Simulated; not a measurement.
# SrTiO3 (001), TiO2 faces on Al(100): work function and capacitance, part 2 of 5

Wanted: Δφ, ε and EOT of SrTiO3 (001), TiO2 faces on Al(100).

Plane-wave DFT, PBE-D3(BJ), built-in PAW (the session's first sound run).

So far, work function, upper face (eV): step 2 (the bare metal) 4.25.

**3. Film on the metal, relaxed, 16 atoms, units 1**

System of this step: 1 unit of SrTiO3 (001), TiO2 faces on Al(100). The cell holds 16 atoms: 8 Al, 2 Ti, 5 O and 1 Sr. Cell: a = 3.905 Å, b = 3.905 Å, c = 30.160 Å, α = 90.0°, β = 90.0°, γ = 90.0°. Regions: metal, 8 atoms (8 Al); film, 8 atoms (2 Ti, 5 O and 1 Sr). Vacuum lies along c.

The structure is relaxed first, because levels and dipoles at a surface follow the positions of the outer atoms.

The input, input.yaml:

```yaml
crystal:
  lattice:
    - [3.905, 0.0, 0.0]
    - [0.0, 3.905, 0.0]
    - [0.0, 0.0, 30.1598006161]
  atoms:
    - { symbol: Al, position: [0.0, 0.5, 0.2984104608] }
    - { symbol: Al, position: [0.5, 0.0, 0.2984104608] }
    - { symbol: Al, position: [0.0, 0.0, 0.3675400139] }
    - { symbol: Al, position: [0.5, 0.5, 0.3675400139] }
    - { symbol: Al, position: [0.0, 0.5, 0.4366695671] }
    - { symbol: Al, position: [0.5, 0.0, 0.4366695671] }
    - { symbol: Al, position: [0.0, 0.0, 0.5057991202] }
    - { symbol: Al, position: [0.5, 0.5, 0.5057991202] }
    - { symbol: Ti, position: [0.5, 0.0, 0.5721125559] }
    - { symbol: O, position: [0.0, 0.0, 0.5721125559] }
    - { symbol: O, position: [0.5, 0.5, 0.5721125559] }
    - { symbol: Sr, position: [0.0, 0.5, 0.6368510475] }
    - { symbol: O, position: [0.5, 0.0, 0.6368510475] }
    - { symbol: Ti, position: [0.5, 0.0, 0.7015895392] }
    - { symbol: O, position: [0.0, 0.0, 0.7015895392] }
    - { symbol: O, position: [0.5, 0.5, 0.7015895392] }
kpoints:
  mp_grid: { grid: [10, 10, 1] }
hamiltonian:
  xc: pbe
  dispersion: d3bj
scf:
  occupations: { method: fermi_dirac, width: 0.1 }
  convergence: { dr2_threshold: 1.0e-09 }
efield:
  axis: 3
  dipole_correction: true
  ramp_position: 0.97
  ramp_width: 0.06
relax:
  f_tol: 0.01
  max_steps: 90
  constraints: [{ sites: [0, 1, 2, 3] }]
output:
  write_potential: true
  write_density: true
  volumetric_format: npy
```

The run is started by

```sh
> dft run input.yaml --threads 8 --pin off --max-ram 12288MiB --backend cpu --events-out ev --progress --plain --runs-dir out
```

Numbers of over 12 decimals in the logs are rounded to 6 here.

Log:

```text
[...]
Crystal: 16 atoms, lattice volume = 459.908 Å³
Basis set: ecut = 420 eV, 9093 PW (Γ), exchange–correlation on 54×54×432 points (8 copies of the dense FFT grid, shifted against one another)
Bands: 60, of which v1, the nominal top of the filled ones, is band 44 counted from 1 (43 counted from 0)
Symmetry: 8 space group operations
[...]
k-points: 21 of 100
[...]
SCF iter   1: F=—  HF=-15694.512174 eV  |F-HF|=—  |Δ(HF+E_count)|=         —  Δρ=3.83e-3  dr2=1.52e0  ethr=1.77e-3  p=-0.040 e·Å  D=-1.57e-2 V/Å  ΔV_dip=0.47 eV  dr2_dipole=9.81e-1  V_vac-E_F(+/−)=4.54/4.06 eV  ⟨swp⟩=8.4  Hψ=6628  notcnv=0  defer=11
[...]
SCF iter  11: F=-15694.454484 eV  HF=-15694.454484 eV  |F-HF|=1.15e-9  |Δ(HF+E_count)|=   1.15e-8  Δρ=2.67e-7  dr2=3.70e-10  ethr=1.14e-12  p=0.040 e·Å  D=1.57e-2 V/Å  ΔV_dip=-0.47 eV  dr2_dipole=1.00e-11  V_vac-E_F(+/−)=3.86/4.34 eV  ⟨swp⟩=10.0  Hψ=8714  notcnv=0
SCF 1 converged in 11 iterations: F = -15694.454484 eV  dr2 = 3.70e-10
[...]
relax step   1: F+E_penalty+E_count = -15694.45448425 eV  Δ(F+E_penalty+E_count) = +0.000e0 eV  max|allowed force component| = 1.738e0 eV/Å  Δτ_max = 0.0000 Å  (11 SCF iters, accepted)
[...]
SCF iter  11: F=-15694.612077 eV  HF=-15694.612077 eV  |F-HF|=9.48e-10  |Δ(HF+E_count)|=   2.95e-8  Δρ=1.93e-7  dr2=1.99e-10  ethr=1.14e-12  p=0.054 e·Å  D=2.12e-2 V/Å  ΔV_dip=-0.64 eV  dr2_dipole=5.47e-12  V_vac-E_F(+/−)=3.70/4.34 eV  ⟨swp⟩=9.0  Hψ=8099  notcnv=0
SCF 2 converged in 11 iterations: F = -15694.612077 eV  dr2 = 1.99e-10
relax step   2: F+E_penalty+E_count = -15694.61207682 eV  Δ(F+E_penalty+E_count) = -1.576e-1 eV  max|allowed force component| = 1.017e0 eV/Å  Δτ_max = 0.1950 Å  (11 SCF iters, accepted)
SCF iter   1: F=—  HF=-15694.665935 eV  |F-HF|=—  |Δ(HF+E_count)|=         —  Δρ=2.85e-3  dr2=9.94e-2  ethr=1.15e-3  p=0.054 e·Å  D=2.12e-2 V/Å  ΔV_dip=-0.64 eV  dr2_dipole=6.51e-4  V_vac-E_F(+/−)=3.68/4.32 eV  ⟨swp⟩=4.0  Hψ=2729  notcnv=0  defer=10
[...]
SCF iter  11: F=-15694.650812 eV  HF=-15694.650812 eV  |F-HF|=2.20e-9  |Δ(HF+E_count)|=   9.91e-9  Δρ=1.44e-7  dr2=6.33e-11  ethr=1.14e-12  p=0.039 e·Å  D=1.52e-2 V/Å  ΔV_dip=-0.46 eV  dr2_dipole=1.37e-12  V_vac-E_F(+/−)=3.88/4.34 eV  ⟨swp⟩=9.1  Hψ=8253  notcnv=0
SCF 3 converged in 11 iterations: F = -15694.650812 eV  dr2 = 6.33e-11
[...]
relax step   3: F+E_penalty+E_count = -15694.65081169 eV  Δ(F+E_penalty+E_count) = -3.873e-2 eV  max|allowed force component| = 4.248e-1 eV/Å  Δτ_max = 0.0408 Å  (11 SCF iters, accepted)
[...]
relax step   4: F+E_penalty+E_count = -15694.66084939 eV  Δ(F+E_penalty+E_count) = -1.004e-2 eV  max|allowed force component| = 1.058e-1 eV/Å  Δτ_max = 0.0156 Å  (9 SCF iters, accepted)
[...]
relax step   5: F+E_penalty+E_count = -15694.66279815 eV  Δ(F+E_penalty+E_count) = -1.949e-3 eV  max|allowed force component| = 2.550e-2 eV/Å  Δτ_max = 0.0165 Å  (9 SCF iters, accepted)
[...]
relax step   6: F+E_penalty+E_count = -15694.66283942 eV  Δ(F+E_penalty+E_count) = -4.127e-5 eV  max|allowed force component| = 1.950e-2 eV/Å  Δτ_max = 0.0039 Å  (8 SCF iters, accepted)
SCF iter   1: F=—  HF=-15694.662298 eV  |F-HF|=—  |Δ(HF+E_count)|=         —  Δρ=1.78e-4  dr2=2.73e-4  ethr=1.57e-5  p=0.044 e·Å  D=1.73e-2 V/Å  ΔV_dip=-0.52 eV  dr2_dipole=5.10e-5  V_vac-E_F(+/−)=3.81/4.34 eV  ⟨swp⟩=2.1  Hψ=1841  notcnv=0  defer=10
[...]
SCF iter   9: F=-15694.662877 eV  HF=-15694.662877 eV  |F-HF|=1.56e-10  |Δ(HF+E_count)|=   2.76e-9  Δρ=8.86e-8  dr2=5.07e-11  ethr=1.14e-12  p=0.044 e·Å  D=1.73e-2 V/Å  ΔV_dip=-0.52 eV  dr2_dipole=4.42e-13  V_vac-E_F(+/−)=3.81/4.34 eV  ⟨swp⟩=9.1  Hψ=7956  notcnv=0
SCF 7 converged in 9 iterations: F = -15694.662877 eV  dr2 = 5.07e-11
relax step   7: F+E_penalty+E_count = -15694.66287726 eV  Δ(F+E_penalty+E_count) = -3.784e-5 eV  max|allowed force component| = 3.681e-3 eV/Å  Δτ_max = 0.0050 Å  (9 SCF iters, accepted)
NSCF: frozen V_eff on 21 k-points
[...]
WARN: The input density's exchange-correlation potential varies sharply where the density is thin. Do not read a vacuum level from v_tot or v_xc, or from such a field of the output density. On a cell that repeats whose density bears no net charge and no dipole along the vacuum's axis use v_es (v_loc + v_h of the components); under efield.dipole_correction with no amplitude use v_es + v_field, which holds any external [...]
SCF converged after 9 iterations
Free energy (F): -15694.662877 eV
[...]
Internal energy: -15694.508454 eV  (E = F + TS)
E sigma→0 (E₀):  -15694.585666 eV
Entropy (-TS):   -0.154423 eV (-9.651 meV/atom)
Fermi energy:    2.483654 eV
Dipole field:    D = 0.017277 V/Å  (p = 0.043911 e·Å, saw-weighted, corrected)
Work function:   Φ+ = 3.8146 eV   Φ− = 4.3356 eV
[...]
--- Forces (eV/Å), atoms counted from 1 ---
  atom   1  Al     0.00000000     0.00000000     0.00084592
  atom   2  Al     0.00000000     0.00000000    -0.01476402
  atom   3  Al     0.00000000     0.00000000     0.00696754
  atom   4  Al     0.00000000     0.00000000     0.00696754
  atom   5  Al    -0.00000000     0.00000000    -0.00095330
  atom   6  Al    -0.00000000     0.00000000    -0.00111161
  atom   7  Al    -0.00000000     0.00000000     0.00368121
  atom   8  Al     0.00000000     0.00000000     0.00368121
  atom   9  Ti    -0.00000000     0.00000000     0.00160792
  atom  10  O      0.00000000     0.00000000    -0.00118941
  atom  11  O      0.00000000     0.00000000    -0.00118941
  atom  12  Sr     0.00000000     0.00000000     0.00028069
  atom  13  O      0.00000000     0.00000000    -0.00108401
  atom  14  Ti    -0.00000000     0.00000000     0.00184052
  atom  15  O     -0.00000000     0.00000000    -0.00277195
  atom  16  O      0.00000000     0.00000000    -0.00277195
  max |Σ_I F_I| component: 3.69e-5 eV/Å
--- Band table (eV; the first three rows and the last of 21) ---
  k-point 0: bands = [... 40 lower, 1.3201, 1.7761, 1.8388, 2.3475, 2.3475, 2.5800, 2.7565, 2.7950, ... 12 higher]
  k-point 1: bands = [... 40 lower, 1.3945, 1.8605, 2.0572, 2.3789, 2.7543, 2.7757, 3.0174, 3.0642, ... 12 higher]
  k-point 2: bands = [... 40 lower, 1.4845, 1.6137, 2.1376, 2.4795, 2.9005, 3.2271, 3.4063, 3.4932, ... 12 higher]
  k-point 20: bands = [... 40 lower, -0.1281, 0.1579, 0.1579, 1.0554, 1.8832, 2.5218, 3.1384, 3.1384, ... 12 higher]
--- Relaxed structure (7 steps of the walk, 7 accepted, 0 SCFs on fresh bases) ---
  F+E_penalty+E_count = -15694.66287726 eV   max|allowed force component| = 3.681e-3 eV/Å
  atoms:
    - { symbol: Al, position: [0.0, 0.500000, 0.298410] }
    - { symbol: Al, position: [0.500000, 0.0, 0.298410] }
    - { symbol: Al, position: [0.0, 0.0, 0.367540] }
    - { symbol: Al, position: [0.500000, 0.500000, 0.367540] }
    - { symbol: Al, position: [0, 0.500000, 0.438295] }
    - { symbol: Al, position: [0.500000, 0.0, 0.434814] }
    - { symbol: Al, position: [0, 0.0, 0.505040] }
    - { symbol: Al, position: [0.500000, 0.500000, 0.505040] }
    - { symbol: Ti, position: [0.500000, 0.0, 0.571708] }
    - { symbol: O, position: [0, 0.0, 0.569307] }
    - { symbol: O, position: [0.500000, 0.500000, 0.569307] }
    - { symbol: Sr, position: [0, 0.500000, 0.642018] }
    - { symbol: O, position: [0.500000, 0.0, 0.636504] }
    - { symbol: Ti, position: [0.500000, 0.0, 0.698344] }
    - { symbol: O, position: [0, 0.0, 0.700721] }
    - { symbol: O, position: [0.500000, 0.500000, 0.700721] }
```

Elapsed: 65 s, on 8 threads of Arm Neoverse V1, shared host; peak memory 1.6 GiB.

This run has no spin polarisation, although Ti can carry a moment.

Relaxation path:

| step | energy less that of the first step (eV) | largest force component (eV/Å) |
| --- | --- | --- |
| 1 | 0.0000 | 1.7384 |
| 2 | -0.1576 | 1.0172 |
| 3 | -0.1963 | 0.4248 |
| 4 | -0.2064 | 0.1058 |
| 5 | -0.2083 | 0.0255 |
| 6 | -0.2084 | 0.0195 |
| 7 | -0.2084 | 0.0037 |

The run keeps the 8 symmetry operations that it works with, so distortions that break them were not tested.

The atoms that moved most (Å):

| atom | dx | dy | dz | length |
| --- | --- | --- | --- | --- |
| Sr12 | 0.000 | 0.000 | 0.156 | 0.156 |
| Ti14 | 0.000 | 0.000 | -0.098 | 0.098 |
| O10 | 0.000 | 0.000 | -0.085 | 0.085 |
| O11 | 0.000 | 0.000 | -0.085 | 0.085 |
| Al6 | 0.000 | 0.000 | -0.056 | 0.056 |
| Al5 | 0.000 | 0.000 | 0.049 | 0.049 |
| O15 | 0.000 | 0.000 | -0.026 | 0.026 |
| O16 | 0.000 | 0.000 | -0.026 | 0.026 |

This step gave:

| Quantity | Value |
| --- | --- |
| energy at zero smearing | -15694.5857 eV |
| work function, upper face | 3.815 eV |
| work function, lower face | 4.336 eV |
| dipole along the normal | 0.04391 e·Å |
| step between the vacuum levels | -0.5211 eV |

Running mean over 2.085 and then 3.905 Å of the planar mean; the ramp of the sawtooth is left out. Electron's electrostatic potential energy less the Fermi level against z:

z (Å), electron's electrostatic potential energy less the Fermi level (eV) and a bar from the least value:
```
        4       4.33 ##############################
        5       4.26 ##############################
        6       3.61 ############################
        7       1.79 ########################
        8      -0.51 ##################
        9      -2.77 #############
       10      -4.37 #########
       11      -4.82 ########
       12      -4.87 ########
       13      -4.90 ########
       14      -4.93 ########
       15      -5.39 #######
       16      -5.84 ######
       17      -6.57 ####
       18      -7.68 #
       19      -8.21 
       20      -7.72 #
       21      -5.38 #######
       22      -2.00 ###############
       23       1.15 ######################
       24       3.24 ###########################
       25       3.79 #############################
       26       3.81 #############################
```

The relaxation took 7 steps and lowered the energy by 0.21 eV; the largest force on the free atoms ends at 0.0037 eV/Å.

The work function is now 3.81 eV, -0.44 eV from the bare metal.

**4. Atoms held, 16 atoms, units 1, field 0.1 V/Å**

A sawtooth potential applies the field, turning back in the middle of the vacuum. With the dipole correction the typed value is the field outside the slab. The induced dipole is small, so the SCF threshold is tight.

The input, input.yaml:

```yaml
crystal:
  lattice:
    - [3.905, 0.0, 0.0]
    - [0.0, 3.905, 0.0]
    - [0.0, 0.0, 30.1598006161]
  atoms:
    - { symbol: Al, position: [0.0, 0.5, 0.2984104608] }
    - { symbol: Al, position: [0.5, 0.0, 0.2984104608] }
    - { symbol: Al, position: [0.0, 0.0, 0.3675400139] }
    - { symbol: Al, position: [0.5, 0.5, 0.3675400139] }
    - { symbol: Al, position: [0.0, 0.5, 0.438295483] }
    - { symbol: Al, position: [0.5, 0.0, 0.4348136214] }
    - { symbol: Al, position: [0.0, 0.0, 0.5050403469] }
    - { symbol: Al, position: [0.5, 0.5, 0.5050403469] }
    - { symbol: Ti, position: [0.5, 0.0, 0.5717084349] }
    - { symbol: O, position: [0.0, 0.0, 0.5693073694] }
    - { symbol: O, position: [0.5, 0.5, 0.5693073694] }
    - { symbol: Sr, position: [0.0, 0.5, 0.64201751] }
    - { symbol: O, position: [0.5, 0.0, 0.6365040002] }
    - { symbol: Ti, position: [0.5, 0.0, 0.6983435011] }
    - { symbol: O, position: [0.0, 0.0, 0.7007210235] }
    - { symbol: O, position: [0.5, 0.5, 0.7007210235] }
kpoints:
  mp_grid: { grid: [10, 10, 1] }
hamiltonian:
  xc: pbe
  dispersion: d3bj
scf:
  occupations: { method: fermi_dirac, width: 0.1 }
  convergence: { dr2_threshold: 1.0e-10 }
efield:
  axis: 3
  dipole_correction: true
  ramp_position: 0.97
  ramp_width: 0.06
  amplitude: 0.1
output:
  write_potential: true
  write_density: true
  volumetric_format: npy
```

Log:

```text
[...]
Crystal: 16 atoms, lattice volume = 459.908 Å³
Basis set: ecut = 420 eV, 9093 PW (Γ)
Bands: 60, of which v1, the nominal top of the filled ones, is band 44 counted from 1 (43 counted from 0)
Symmetry: 8 space group operations
[...]
k-points: 21 of 100
[...]
SCF iter   1: F=—  HF=-15706.531011 eV  |F-HF|=—  |Δ(HF+E_count)|=         —  Δρ=9.17e-2  dr2=5.73e1  ethr=3.10e-3  p=0.128 e·Å  D=5.03e-2 V/Å  ΔV_dip=-1.52 eV  dr2_dipole=4.32e0  V_vac-E_F(+/−)=7.67/6.42 eV  ⟨swp⟩=12.8  Hψ=7431  notcnv=0  defer=11
[...]
SCF iter  19: F=-15694.673289 eV  HF=-15694.673289 eV  |F-HF|=8.91e-11  |Δ(HF+E_count)|=  5.82e-11  Δρ=4.68e-8  dr2=1.11e-11  ethr=1.00e-12  p=0.166 e·Å  D=6.53e-2 V/Å  ΔV_dip=-1.97 eV  dr2_dipole=1.46e-12  V_vac-E_F(+/−)=4.49/3.70 eV  ⟨swp⟩=14.8  Hψ=4535  notcnv=0
SCF 1 converged in 19 iterations: F = -15694.673289 eV  dr2 = 1.11e-11
[...]
WARN: The output density's exchange-correlation potential varies sharply where the density is thin. Do not read a vacuum level from v_tot or v_xc, or from such a field of the output density. On a cell that repeats whose density bears no net charge and no dipole along the vacuum's axis use v_es (v_loc + v_h of the components); under efield.dipole_correction with no amplitude use v_es + v_field, which holds any externa [...]
SCF converged after 19 iterations
Free energy (F): -15694.673289 eV
[...]
Internal energy: -15694.519112 eV  (E = F + TS)
E sigma→0 (E₀):  -15694.596200 eV
Entropy (-TS):   -0.154177 eV (-9.636 meV/atom)
Fermi energy:    2.453477 eV
Dipole field:    D = 0.065311 V/Å  (p = 0.165994 e·Å, saw-weighted, corrected)
Work function:   not extracted (applied field tilts the vacuum); planar V_es + V_field profile in the machine report
[...]
--- Band table (eV; the first three rows and the last of 21) ---
  k-point 0: bands = [... 40 lower, 1.2904, 1.7455, 1.8086, 2.3218, 2.3218, 2.5508, 2.7261, 2.7857, ... 12 higher]
  k-point 1: bands = [... 40 lower, 1.3649, 1.8302, 2.0277, 2.3533, 2.7293, 2.7459, 3.0091, 3.0340, ... 12 higher]
  k-point 2: bands = [... 40 lower, 1.4500, 1.5842, 2.1070, 2.4540, 2.8737, 3.1976, 3.3783, 3.4785, ... 12 higher]
  k-point 20: bands = [... 40 lower, -0.1561, 0.1290, 0.1290, 1.0575, 1.8506, 2.4871, 3.1055, 3.1055, ... 12 higher]
```

Wall time 23 s (8 threads); peak memory 1.7 GiB; 3 min of CPU time.

Reading the cycles: dr2 is the Hartree energy of the density residual (eV), the measure of convergence; HF is the Harris–Foulkes estimate of the energy, which meets the free energy F at convergence.

Numbers from this step:

| Item | Value |
| --- | --- |
| energy at zero smearing | -15694.5962 eV |
| dipole along the normal | 0.1660 e·Å |

The dipole is 0.166 e·Å.

**5. Single point, 16 atoms, units 1, field -0.1 V/Å**

Edit input.yaml of step 4 so:

```diff
@@ -35,3 +35,3 @@
   ramp_width: 0.06
-  amplitude: 0.1
+  amplitude: -0.1
 output:
```

Log:

```text
[...]
Crystal: 16 atoms, lattice volume = 459.908 Å³
Basis set: ecut = 420 eV, 9093 PW (Γ)
Bands: 60, of which v1, the nominal top of the filled ones, is band 44 counted from 1 (43 counted from 0)
Symmetry: 8 space group operations
[...]
k-points: 21 of 100
[...]
SCF iter   1: F=—  HF=-15706.525828 eV  |F-HF|=—  |Δ(HF+E_count)|=         —  Δρ=9.16e-2  dr2=5.74e1  ethr=3.10e-3  p=-0.128 e·Å  D=-5.04e-2 V/Å  ΔV_dip=1.52 eV  dr2_dipole=4.11e0  V_vac-E_F(+/−)=6.40/7.66 eV  ⟨swp⟩=13.3  Hψ=7622  notcnv=0  defer=11
[...]
SCF iter  19: F=-15694.664504 eV  HF=-15694.664504 eV  |F-HF|=1.06e-10  |Δ(HF+E_count)|=  1.27e-11  Δρ=5.11e-8  dr2=1.27e-11  ethr=1.00e-12  p=-0.078 e·Å  D=-3.07e-2 V/Å  ΔV_dip=0.93 eV  dr2_dipole=1.97e-13  V_vac-E_F(+/−)=3.07/4.92 eV  ⟨swp⟩=3.0  Hψ=2349  notcnv=0
SCF 1 converged in 19 iterations: F = -15694.664504 eV  dr2 = 1.27e-11
[...]
SCF converged after 19 iterations
Free energy (F): -15694.664504 eV
[...]
Internal energy: -15694.509809 eV  (E = F + TS)
E sigma→0 (E₀):  -15694.587157 eV
Entropy (-TS):   -0.154695 eV (-9.668 meV/atom)
Fermi energy:    2.512778 eV
Dipole field:    D = -0.030743 V/Å  (p = -0.078137 e·Å, saw-weighted, corrected)
Work function:   not extracted (applied field tilts the vacuum); planar V_es + V_field profile in the machine report
[...]
--- Band table (eV; the first three rows and the last of 21) ---
  k-point 0: bands = [... 40 lower, 1.3488, 1.8056, 1.8680, 2.3722, 2.3722, 2.6078, 2.7857, 2.8044, ... 12 higher]
  k-point 1: bands = [... 40 lower, 1.4232, 1.8897, 2.0856, 2.4036, 2.7783, 2.8042, 3.0257, 3.0934, ... 12 higher]
  k-point 2: bands = [... 40 lower, 1.5179, 1.6421, 2.1671, 2.5041, 2.9262, 3.2553, 3.4329, 3.5070, ... 12 higher]
  k-point 20: bands = [... 40 lower, -0.1012, 0.1859, 0.1859, 1.0530, 1.9148, 2.5554, 3.1703, 3.1703, ... 12 higher]
```

Run time: 24 s. Hardware: 8 threads; peak memory 1.7 GiB.

Numbers from this step:

```
energy at zero smearing : -15694.5872 eV
dipole along the normal : -0.07814 e·Å
```

The dipole is -0.0781 e·Å.

**6. Response with the atoms held, 16 atoms, units 1**

This step: plane-wave DFT, PBE-D3(BJ), built-in PAW; a film on a metal in a field, atoms held.

The two fields give this film's response with the atoms held: the electronic part.

This step gave:

- equivalent conductor thickness p/(ε₀AE): 14.48 Å
- distance between the outer atoms: 12.13 Å
- vacuum-equivalent thickness: -0.6708 Å
- film thickness: 5.902 Å

Local field over the applied field, running mean. From the potentials at -0.1 and 0.1 V/Å; running mean over 2.085 and then 3.905 Å. Local field over applied field against z:

| z (Å) | local field over applied field |
| --- | --- |
| 5 | 0.946 |
| 6 | 0.810 |
| 7 | 0.584 |
| 8 | 0.337 |
| 9 | 0.132 |
| 10 | 0.0231 |
| 11 | -2.2e-4 |
| 12 | 5.0e-4 |
| 13 | 6.2e-4 |
| 14 | 9.3e-4 |
| 15 | 0.00383 |
| 16 | 0.0164 |
| 17 | 0.0358 |
| 18 | 0.0532 |
| 19 | 0.0722 |
| 20 | 0.132 |
| 21 | 0.279 |
| 22 | 0.497 |
| 23 | 0.726 |
| 24 | 0.901 |
| 25 | 0.980 |

The induced electron density oscillates, so the rows of the table below give means over windows of 1 Å about each position, cut where the curve ends. Its maxima inside the range that stand out by 2 % of the span (Å: e/Å³ per V/Å): 7.7: 0.00368, 9.9: 4.1e-4, 11.7: 2.2e-4, 15.1: 9.3e-5, 17.3: 2.4e-4, 18.7: 5.0e-4, 20.4: 5.6e-5. Its minima: 8.9: -7.4e-4, 10.9: -2.9e-4, 12.7: -9.1e-5, 16.9: -4.2e-4, 17.7: -0.00107, 19.8: -1.8e-4, 21.9: -0.00378.

Electrons, planar mean, per unit field. Induced electron density against z; means over each step:

z (Å), induced electron density (e/Å³ per V/Å) and a bar from the least value:
```
        5    0.00009 ################
        6    0.00054 ###################
        7    0.00226 ###########################
        8    0.00284 ##############################
        9   -0.00035 ##############
       10    0.00022 #################
       11   -0.00015 ###############
       12    0.00012 ################
       13   -0.00004 ################
       14   -0.00005 ################
       15    0.00005 ################
       16   -0.00001 ################
       17   -0.00014 ###############
       18   -0.00047 ##############
       19    0.00033 ##################
       20   -0.00005 ################
       21   -0.00067 #############
       22   -0.00319 
       23   -0.00114 ##########
       24   -0.00017 ###############
       25   -0.00002 ################
```

By hand: between -0.1 and 0.1 V/Å the dipole changes by 0.2441 e·Å, a slope of 1.221 e·Å²/V. A perfect conductor of thickness t has p = ε₀AEt, so t = 180.95 × 1.221 / 15.249 = 14.48 Å (e/ε₀ = 180.95 V·Å, A in Å²).

From the metal's top layer to the film's top atom it is 5.9 Å, gap included. Seen from far outside, the potential is that of a bare conductor whose surface lies 0.67 Å over the top atom: the vacuum-equivalent thickness, -0.67 Å.

[end of part 2 of 5]

[Logs are printed without paths, hosts, clocks, repeated set-up lines and the standing remarks that a program may print on its own settings, such as how far it seeks lower states.]

[Hosts, paths, dates, database ids (printed as entryN), source tags and the programs' standing remarks are cut or masked in the printed files.]

[Maps of the electrostatic potential energy from the program leave out the sawtooth potential of an applied field or a dipole correction, so their vacuum need not be flat; planar profiles and work functions include it.]
